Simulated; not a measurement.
# Lattice dynamics of ScAgSeS (built on the sites of a database entry of ScAgSe2)

Aim: the vibrations of ScAgSeS (built on the sites of a database entry of ScAgSe2), their spectra, and whether the structure is stable.

Method: DFT LDA, scalar-relativistic, plane waves, PAW.

The structure was built from a prototype and need not be the compound's stable phase.

### 1. Set-up

It takes space group P3m1 (No. 156, trigonal). The conventional cell has a = 3.853 Å, b = 3.853 Å, c = 6.521 Å, α = 90.00°, β = 90.00°, γ = 120.00°. Nearest to Sc lie 3 Se at 2.69 Å and 3 S at 2.69 Å. Ag has 3 Se at 2.83 Å and 3 S at 2.83 Å nearest. Nearest to Se lie 3 Sc at 2.69 Å and 3 Ag at 2.83 Å. Nearest to S lie 3 Sc at 2.69 Å and 3 Ag at 2.83 Å. Farther neighbours and most contacts between anions are not listed.

### 2. Rough relaxation

The start is far from rest, so a relaxation with loose tolerances brings it close first.

Input file input.yaml:

```yaml
crystal:
  lattice:
    - [3.85257, 0.0, 0.0]
    - [-1.92629, 3.33643, 0.0]
    - [0.0, 0.0, 6.52068]
  atoms:
    - { symbol: Sc, position: [0.0, 0.0, 0.0] }
    - { symbol: Ag, position: [0.0, 0.0, 0.5] }
    - { symbol: Se, position: [0.33333333, 0.66666667, 0.23212153] }
    - { symbol: S, position: [0.66666667, 0.33333333, 0.76787847] }
kpoints:
  mp_grid: { grid: [6, 6, 4] }
hamiltonian:
  xc: lda
scf:
  occupations: { method: gaussian, width: 0.1 }
output:
  forces: true
  stress: true
  eigenvalues: true
relax:
  adjacent_minimum: "off"
  f_tol: 0.05
  max_steps: 80
  cell: { stress_tol: 0.5 }
```

On the command line:

```
$ dft run input.yaml --threads 8 --pin off --max-ram 14336MiB --backend cpu --events-out ev --progress --plain --runs-dir out
```

Numbers of over 12 decimals in the logs are rounded to 6 here.

Log:

```text
The last accepted step is kept in <dir> (removed where the run ends without a failure and the disk answers)
Engine: dft, aarch64-unknown-linux-gnu
Pseudopotentials: kind: paw
Pseudopotential: Sc, paw, valence charge 11, recommended cutoff 420 eV (normal), Sc.paw
Pseudopotential: Ag, paw, valence charge 19, recommended cutoff 420 eV (normal), Ag.paw
[...]
F+E_penalty+E_count = -15804.67419571 eV   max|allowed force component| = 2.590e-2 eV/Å   (the final SCF, on the basis selected at the relaxed cell)
  cell:  # Å, volume = 75.6066 Å³
    - [3.725739, 2.7917131769269046e-6, 0]
    - [-1.862872, 3.226583, 0]
    - [0, 0, 6.289333]
  atoms:
    - { symbol: Sc, position: [0, 0, -0.011802] }
    - { symbol: Ag, position: [0, 0, 0.508025] }
    - { symbol: Se, position: [0.333333, 0.666667, 0.237842] }
    - { symbol: S, position: [0.666667, 0.333333, 0.765935] }
[key lines of the parts left out:]
SCF converged after 6 iterations
Free energy (F): -15804.674196 eV
Fermi energy:    11.576728 eV
P = ⅓ Tr σ = -0.0696 GPa (-0.696 kbar)
```

Elapsed: 4.4 s, on 8 threads of Arm Neoverse V2, shared host; peak memory 0.49 GiB; 28 s of CPU time.

The steps of the relaxation:

| step | energy less that of the first step (eV) | largest force component (eV/Å) | pressure (GPa) | volume (Å³) |
| --- | --- | --- | --- | --- |
| 1 | 0.0000 | 0.8357 | -7.34 | 83.82 |
| 2 | -0.2155 | 0.4989 | 3.58 | 73.06 |
| 3 | -0.2526 | 0.0665 | -0.70 | 76.08 |
| 4 | -0.2546 | 0.0259 | -0.07 | 75.61 |
| 5* | -0.2535 | 0.0259 | -0.07 | 75.61 |

Relaxation steps marked * repeat the geometry before them on a plane-wave basis chosen anew for their cell, so energy and pressure can jump there.

The run keeps the 6 symmetry operations that it works with, so distortions that break them were not tested.

| conventional cell, symmetrised | before | after | change |
| --- | --- | --- | --- |
| a (Å) | 3.853 | 3.726 | -3.3 % |
| b (Å) | 3.853 | 3.726 | -3.3 % |
| c (Å) | 6.521 | 6.289 | -3.5 % |
| volume (Å³/atom) | 20.95 | 18.90 | -9.8 % |

The atoms that moved most (Å, as changes of fractional coordinates times the final cell):

| atom | dx | dy | dz | length |
| --- | --- | --- | --- | --- |
| Sc1 | 0.000 | 0.000 | -0.074 | 0.074 |
| Ag2 | 0.000 | 0.000 | 0.050 | 0.050 |
| Se3 | 0.000 | 0.000 | 0.036 | 0.036 |
| S4 | 0.000 | 0.000 | -0.012 | 0.012 |

The relaxed structure:

```xyz
4
Lattice="3.7257 0.0000 0.0000 -1.8629 3.2266 0.0000 0.0000 0.0000 6.2893" Properties=species:S:1:pos:R:3 pbc="T T T"
Sc    0.0000    0.0000   -0.0742
Ag    0.0000    0.0000    3.1951
Se    0.0000    2.1511    1.4959
S     1.8629    1.0755    4.8172
```

Numbers from this step:

| Property | Result |
| --- | --- |
| pressure | -0.06964 GPa |
| volume per atom | 18.90 Å³ |
| gap on the k-mesh | 0.3185 eV |
| direct gap on mesh | 0.8368 eV |

In this step the volume went from 20.95 to 18.90 Å³/atom.

### 3. Bringing the structure to rest

The cell and atoms are relaxed, since residual forces and stress would shift the frequencies.

Input file input.yaml:

```yaml
crystal:
  lattice:
    - [3.725738603, 2.7917e-06, 0.0]
    - [-1.8628717192, 3.2265828822, 0.0]
    - [0.0, 0.0, 6.2893327942]
  atoms:
    - { symbol: Sc, position: [0.0, 0.0, -0.0118015687] }
    - { symbol: Ag, position: [0.0, 0.0, 0.5080245246] }
    - { symbol: Se, position: [0.3333333333, 0.6666666667, 0.2378423688] }
    - { symbol: S, position: [0.6666666667, 0.3333333333, 0.7659346753] }
kpoints:
  mp_grid: { grid: [9, 9, 6] }
hamiltonian:
  xc: lda
scf:
  occupations: { method: gaussian, width: 0.02 }
output:
  forces: true
  stress: true
  eigenvalues: true
  write_density: true
  write_potential: true
  elf: true
  volumetric_format: npy
relax:
  adjacent_minimum: "off"
  f_tol: 0.005
  max_steps: 80
  cell: { stress_tol: 0.05 }
```

Log:

```text
[...]
Crystal: 4 atoms, lattice volume = 75.607 Å³
Basis set: ecut = 420 eV, 1497 PW (Γ)
Bands: 32, of which v1, the nominal top of the filled ones, is band 26 counted from 1 (25 counted from 0)
Symmetry: 6 space group operations
[...]
k-points: 62 of 486 (time reversal used)
[...]
SCF iter   1: F=—  HF=-15804.693504 eV  |F-HF|=—  |Δ(HF+E_count)|=         —  Δρ=7.64e-3  dr2=3.75e-2  ethr=1.77e-3  ⟨swp⟩=5.4  Hψ=7022  notcnv=0  defer=1
[...]
SCF iter   7: F=-15804.683726 eV  HF=-15804.683726 eV  |F-HF|=1.16e-8  |Δ(HF+E_count)|=   1.24e-7  Δρ=5.37e-6  dr2=3.44e-8  ethr=1.92e-10  ⟨swp⟩=7.4  Hψ=13090  notcnv=0
SCF 1 converged in 7 iterations: F = -15804.683726 eV  dr2 = 3.44e-8
[...]
relax step   1: F+E_penalty+E_count = -15804.68372647 eV  Δ(F+E_penalty+E_count) = +0.000e0 eV  max|allowed force component| = 3.326e-2 eV/Å  Δτ_max = 0.0000 Å  P = -0.137 GPa  Ω = 75.607 Å³  (7 SCF iters, dr2 threshold 1.00e-7 eV, accepted)
Crystal: 4 atoms, lattice volume = 75.422 Å³
Basis set: ecut = 420 eV, 1473 PW (Γ)
[...]
SCF iter   6: F=-15804.683974 eV  HF=-15804.683974 eV  |F-HF|=3.83e-9  |Δ(HF+E_count)|=   1.00e-9  Δρ=1.53e-6  dr2=2.90e-9  ethr=4.60e-11  ⟨swp⟩=5.0  Hψ=11025  notcnv=0
SCF 2 converged in 6 iterations: F = -15804.683974 eV  dr2 = 2.90e-9
relax step   2: F+E_penalty+E_count = -15804.68397414 eV  Δ(F+E_penalty+E_count) = -2.477e-4 eV  max|allowed force component| = 2.842e-2 eV/Å  Δτ_max = 0.0048 Å  P = +0.013 GPa  Ω = 75.422 Å³  energy of the carried Pulay correction = +2.396e-5 eV  (6 SCF iters, dr2 threshold 9.84e-8 eV, accepted)
Crystal: 4 atoms, lattice volume = 75.431 Å³
[...]
SCF iter   6: F=-15804.684036 eV  HF=-15804.684036 eV  |F-HF|=1.24e-10  |Δ(HF+E_count)|=  8.91e-11  Δρ=3.78e-7  dr2=1.35e-10  ethr=1.83e-12  ⟨swp⟩=4.0  Hψ=9487  notcnv=0
SCF 3 converged in 6 iterations: F = -15804.684036 eV  dr2 = 1.35e-10
relax step   3: F+E_penalty+E_count = -15804.68403648 eV  Δ(F+E_penalty+E_count) = -6.234e-5 eV  max|allowed force component| = 1.033e-2 eV/Å  Δτ_max = 0.0018 Å  P = +0.024 GPa  Ω = 75.431 Å³  energy of the carried Pulay correction = +2.281e-5 eV  (6 SCF iters, dr2 threshold 5.05e-8 eV, accepted)
[...]
relax step   4: F+E_penalty+E_count = -15804.68404248 eV  Δ(F+E_penalty+E_count) = -5.994e-6 eV  max|allowed force component| = 2.629e-3 eV/Å  Δτ_max = 0.0019 Å  P = -0.035 GPa  Ω = 75.480 Å³  energy of the carried Pulay correction = +1.652e-5 eV  (6 SCF iters, dr2 threshold 6.67e-9 eV, accepted)
[...]
relax step   5: F+E_penalty+E_count = -15804.68405518 eV  Δ(F+E_penalty+E_count) = -1.270e-5 eV  max|allowed force component| = 7.248e-4 eV/Å  Δτ_max = 0.0005 Å  P = -0.002 GPa  Ω = 75.452 Å³  energy of the carried Pulay correction = +2.014e-5 eV  (6 SCF iters, accepted)
[...]
SCF iter   1: F=—  HF=-15804.684021 eV  |F-HF|=—  |Δ(HF+E_count)|=         —  Δρ=2.97e-6  dr2=1.05e-9  ethr=5.51e-8  ⟨swp⟩=3.0  Hψ=12270  notcnv=0
eigensolver tolerance schedule: the retry pair's looser diagonalisation over-reported the residual by 27258.81 of it (diagonalisation noise at 0.94 of the residual, at the tolerance the schedule requests for it); recorded, not acted on — ethr = c·dr2/N_el stays at c = 1.0e-1
[...]
SCF iter   2: F=—  HF=-15804.684035 eV  |F-HF|=—  |Δ(HF+E_count)|=   1.49e-5  Δρ=1.51e-6  dr2=3.54e-10  ethr=2.02e-12  ⟨swp⟩=3.0  Hψ=4587  notcnv=0
[...]
SCF iter   8: F=-15804.684035 eV  HF=-15804.684035 eV  |F-HF|=3.64e-12  |Δ(HF+E_count)|=    0.00e0  Δρ=3.75e-10  dr2=1.61e-16  ethr=1.00e-12  ⟨swp⟩=2.0  Hψ=5416  notcnv=0
SCF 6 converged in 8 iterations: F = -15804.684035 eV  dr2 = 1.61e-16
relax step   6: F+E_penalty+E_count = -15804.68403545 eV  Δ(F+E_penalty+E_count) = +1.973e-5 eV  max|allowed force component| = 7.256e-4 eV/Å  Δτ_max = 0.0000 Å  P = -0.002 GPa  Ω = 75.452 Å³  stress off target by 2.11e-3 GPa  SCF on the basis re-selected at this cell (its energy is not comparable with the rows above)  (8 SCF iters)
[...]
SCF converged after 8 iterations
Free energy (F): -15804.684035 eV
[...]
Internal energy: -15804.684035 eV  (E = F + TS)
E sigma→0 (E₀):  -15804.684035 eV
Fermi energy:    11.652136 eV
[...]
--- Forces (eV/Å), atoms counted from 1 ---
  atom   1  Sc     0.00000000     0.00000000     0.00049651
  atom   2  Ag     0.00000000     0.00000000     0.00007425
  atom   3  Se     0.00000000     0.00000000     0.00015832
  atom   4  S     -0.00000000    -0.00000000    -0.00072450
  max |Σ_I F_I| component: 4.59e-6 eV/Å
--- Stress (GPa, compression-positive) ---
       -0.002107       0.000000       0.000000
       -0.000000      -0.002107      -0.000000
        0.000000      -0.000000      -0.000985
  P = ⅓ Tr σ = -0.0017 GPa (-0.017 kbar)
--- Band table (eV; the first three rows and the last of 62) ---
  k-point 0: bands = [... 22 lower, 9.4630, 10.0781, 10.5623, 10.5623, 13.0224, 13.0224, 13.4667, 13.9408, ... 2 higher]
  k-point 1: bands = [... 22 lower, 9.2257, 9.5895, 10.8363, 10.8363, 12.9763, 12.9763, 13.3889, 14.3562, ... 2 higher]
  k-point 2: bands = [... 22 lower, 8.8845, 8.8845, 11.2643, 11.2643, 12.8711, 12.8711, 13.0933, 15.1885, ... 2 higher]
  k-point 61: bands = [... 22 lower, 8.2249, 8.2295, 10.1311, 10.2584, 13.1945, 13.5099, 13.6134, 15.3522, ... 2 higher]
--- Relaxed structure (5 steps of the walk, 5 accepted, 1 SCFs on fresh bases) ---
[...]
cell:  # Å, volume = 75.4518 Å³
    - [3.720187, 2.787549936593634e-6, 0]
    - [-1.860096, 3.221775, 0]
    - [0, 0, 6.295201]
  atoms:
    - { symbol: Sc, position: [0, 0, -0.011922] }
    - { symbol: Ag, position: [0, 0, 0.509006] }
    - { symbol: Se, position: [0.333333, 0.666667, 0.237805] }
    - { symbol: S, position: [0.666667, 0.333333, 0.765110] }
```

It took 11 s on 8 threads; peak memory 0.56 GiB.

Step by step:

| step | energy less that of the first step (eV) | largest force component (eV/Å) | pressure (GPa) | volume (Å³) |
| --- | --- | --- | --- | --- |
| 1 | 0.0000 | 0.0333 | -0.14 | 75.61 |
| 2 | -0.0002 | 0.0284 | 0.01 | 75.42 |
| 3 | -0.0003 | 0.0103 | 0.02 | 75.43 |
| 4 | -0.0003 | 0.0026 | -0.04 | 75.48 |
| 5 | -0.0003 | 0.0007 | 0.00 | 75.45 |
| 6* | -0.0003 | 0.0007 | 0.00 | 75.45 |

Relaxation steps marked * repeat the geometry before them on a plane-wave basis chosen anew for their cell, so energy and pressure can jump there.

The run keeps the 6 symmetry operations that it works with, so distortions that break them were not tested.

| conventional cell, symmetrised | before | after | change |
| --- | --- | --- | --- |
| a (Å) | 3.726 | 3.720 | -0.1 % |
| b (Å) | 3.726 | 3.720 | -0.1 % |
| c (Å) | 6.289 | 6.295 | +0.1 % |
| volume (Å³/atom) | 18.90 | 18.86 | -0.2 % |

Final coordinates:

```xyz
4
Lattice="3.7202 0.0000 0.0000 -1.8601 3.2218 0.0000 0.0000 0.0000 6.2952" Properties=species:S:1:pos:R:3 pbc="T T T"
Sc    0.0000    0.0000   -0.0751
Ag    0.0000    0.0000    3.2043
Se    0.0000    2.1479    1.4970
S     1.8601    1.0739    4.8165
```

This step gave:

```yaml
pressure: -0.001733 GPa
gap_on_the_k_mesh: 0.3809 eV
volume_per_atom: 18.86 Å³
direct_gap_on_mesh: 1.035 eV
```

Electrostatic potential energy in the ac plane at fractional y = 0.000, with atoms of Sc and Ag within 0.2 Å of it. With pseudopotentials it is smooth inside the atoms' cores, unlike the true potential.

Ten even steps from '_' (-42 eV) to '@' (14 eV), each cell a mean:
```
____::**%%@@@@@@@@@@##++..__
__..==##%%@@@@@@@@@@%%**--..
==++**%%@@@@@@@@@@@@%%##**==
####%%@@@@@@@@@@@@@@@@%%%%##
%%%%@@@@@@@@@@@@@@@@@@@@@@%%
@@@@@@@@@@@@@@@@@@@@@@@@@@@@
@@@@@@@@@@@@@@@@@@@@@@@@@@@@
####%%@@@@@@@@@@@@@@@@@@%%##
====**%%@@@@@@@@@@@@@@##++==
::--==##@@@@@@@@@@@@%%**==--
..::--**%%@@@@@@@@@@%%++--..
..::--**%%@@@@@@@@@@%%++--::
::--==##@@@@@@@@@@@@%%**==--
==++**%%@@@@@@@@@@@@@@%%**++
####%%@@@@@@@@@@@@@@@@@@%%##
@@@@@@@@@@@@@@@@@@@@@@@@@@@@
@@@@@@@@@@@@@@%%@@@@@@@@@@@@
@@@@@@@@@@@@%%%%@@@@@@@@@@@@
%%%%@@@@@@@@@@@@@@@@@@@@@@%%
####%%%%@@@@@@@@@@@@@@%%####
--==**%%@@@@@@@@@@@@%%##++==
____--**%%@@@@@@@@@@%%**::__
____::**%%@@@@@@@@@@##++..__
```
Columns run along a (3.7 Å; values clipped at the 3rd and 97th percentile), rows up along c (6.3 Å). Atoms in or near the plane, at fractional coordinates: Sc at (0.00, 0.99), Ag at (0.00, 0.51).

Valence density in the ac plane at fractional y = 0.000, with atoms of Sc and Ag within 0.2 Å of it. It is the smooth field of the valence electrons, not physical close to the nuclei.

Values in e/Å³, 23 rows by 14 columns, each cell a mean:
```
 7  6  3  1  0  0  0  0  0  0  0  1  4  6
 5  4  2  1  0  0  0  0  0  0  0  1  3  4
 2  1  1  0  0  0  0  0  0  0  0  0  1  2
 0  0  0  0  0  0  0  0  0  0  0  0  0  0
 0  0  0  0  0  0  0  0  0  0  0  0  0  0
 0  0  0  0  0  0  0  0  0  0  0  0  0  0
 0  0  0  0  0  0  0  0  0  0  0  0  0  0
 1  1  0  0  0  0  0  0  0  0  0  0  1  1
 5  3  2  1  0  0  0  0  0  0  0  1  2  4
11  8  4  1  0  0  0  0  0  0  0  2  5  9
19 14  7  2  0  0  0  0  0  0  1  3  8 16
18 14  6  2  0  0  0  0  0  0  1  3  8 15
11  8  4  1  0  0  0  0  0  0  0  2  5  9
 3  2  1  0  0  0  0  0  0  0  0  1  1  3
 1  1  0  0  0  0  0  0  0  0  0  0  0  1
 0  0  0  0  0  0  0  0  0  0  0  0  0  0
 0  0  0  0  0  0  0  0  0  0  0  0  0  0
 0  0  0  0  0  0  0  0  0  0  0  0  0  0
 0  0  0  0  0  0  0  0  0  0  0  0  0  0
 0  0  0  0  0  0  0  0  0  0  0  0  0  0
 2  2  1  0  0  0  0  0  0  0  0  0  1  2
 6  5  2  1  0  0  0  0  0  0  0  1  3  5
 7  6  3  1  0  0  0  0  0  0  0  1  4  7
```
Columns run along a (3.7 Å), rows up along c (6.3 Å). Atoms in or near the plane, at fractional coordinates: Sc at (0.00, 0.99), Ag at (0.00, 0.51).

ELF in the ac plane at fractional y = 0.000, with atoms of Sc and Ag within 0.2 Å of it. It is the smooth field of the valence electrons, not physical close to the nuclei.

Ten even steps from '_' (0.05) to '@' (0.83), each cell a mean:
```
..++%%==____::::..__..**%%==
##%%##::__::======..__==%%%%
##**--..::++######==....==**
....__..==##%%%%%%##--____..
______--**%%@@@@%%%%++::____
......--++##%%%%%%##++::....
........--**##%%##++--......
--::......--++**++--....::--
++++==::....::--::....::==++
####++--..__....__....==**##
@@%%**==::________..::++##@@
@@%%**==::________..::++##%%
####++--..............==**##
++==--......----::....::--==
::::....::--++**++--......::
......::==**######++--......
......--**##%%%%%%##++::....
____..==**%%%%%%%%%%**--..__
______--**%%%%%%%%##++::____
::..__..==##%%%%%%**--....::
####==....==****++--..::++##
**%%%%--__..----::..__++%%##
..++%%==____......__..**%%==
```
Columns run along a (3.7 Å), rows up along c (6.3 Å). Atoms in or near the plane, at fractional coordinates: Sc at (0.00, 0.99), Ag at (0.00, 0.51).

In this step the volume went from 18.90 to 18.86 Å³/atom.

### 4. Tight relaxation

Phonons need a cell at rest on their own settings, so the relaxation is repeated with tight tolerances on forces and stress, using the mesh and the filling of the phonon run that follows.

Input file input.yaml:

```yaml
crystal:
  lattice:
    - [3.7201870364, 2.7875e-06, 0.0]
    - [-1.8600959323, 3.2217750866, 0.0]
    - [0.0, 0.0, 6.2952008235]
  atoms:
    - { symbol: Sc, position: [0.0, 0.0, -0.0119218125] }
    - { symbol: Ag, position: [0.0, 0.0, 0.5090064319] }
    - { symbol: Se, position: [0.3333333333, 0.6666666667, 0.2378053191] }
    - { symbol: S, position: [0.6666666667, 0.3333333333, 0.7651100615] }
kpoints:
  mp_grid: { grid: [9, 9, 6] }
hamiltonian:
  xc: lda
scf:
  occupations: { method: fixed }
output:
  forces: true
  stress: true
  eigenvalues: true
relax:
  adjacent_minimum: "off"
  f_tol: 0.001
  max_steps: 60
  cell: { stress_tol: 0.01 }
```

Log:

```text
[...]
Crystal: 4 atoms, lattice volume = 75.452 Å³
Basis set: ecut = 420 eV, 1473 PW (Γ)
Bands: 32, of which v1, the nominal top of the filled ones, is band 26 counted from 1 (25 counted from 0)
Symmetry: 6 space group operations
[...]
k-points: 62 of 486 (time reversal used)
[...]
--- Relaxed structure (1 steps of the walk, 1 accepted, 1 SCFs on fresh bases) ---
[...]
cell:  # Å, volume = 75.4518 Å³
    - [3.720187, 2.7875312848223394e-6, 0.0]
    - [-1.860096, 3.221775, 0.0]
    - [0.0, 0.0, 6.2952008235]
  atoms:
    - { symbol: Sc, position: [0.0, 0.0, -0.0119218125] }
    - { symbol: Ag, position: [0.0, 0.0, 0.5090064319] }
    - { symbol: Se, position: [0.333333, 0.666667, 0.237805] }
    - { symbol: S, position: [0.666667, 0.333333, 0.765110] }
[key lines of the parts left out:]
SCF converged after 7 iterations
Free energy (F): -15804.684035 eV
Fermi energy:    11.462285 eV
P = ⅓ Tr σ = -0.0017 GPa (-0.017 kbar)
```

Run time: 3.7 s. Hardware: 8 threads; peak memory 0.52 GiB.

Little changed from the start: no atom moved by 0.005 Å and no cell edge by 0.1 %.

Numbers from this step:

- pressure: -0.001735 GPa
- gap on the k-mesh: 0.3808 eV

The largest force component left is 0.72 meV/Å and the pressure is -0.002 GPa, within the tolerances set. The cell now holds 18.86 Å³/atom.

(Continued in part 2 of 3.)

[Logs are printed without paths, hosts, clocks, repeated set-up lines and the standing remarks that a program may print on its own settings, such as how far it seeks lower states.]

[Hosts, paths, dates, database ids (printed as entryN), source tags and the programs' standing remarks are cut or masked in the printed files.]
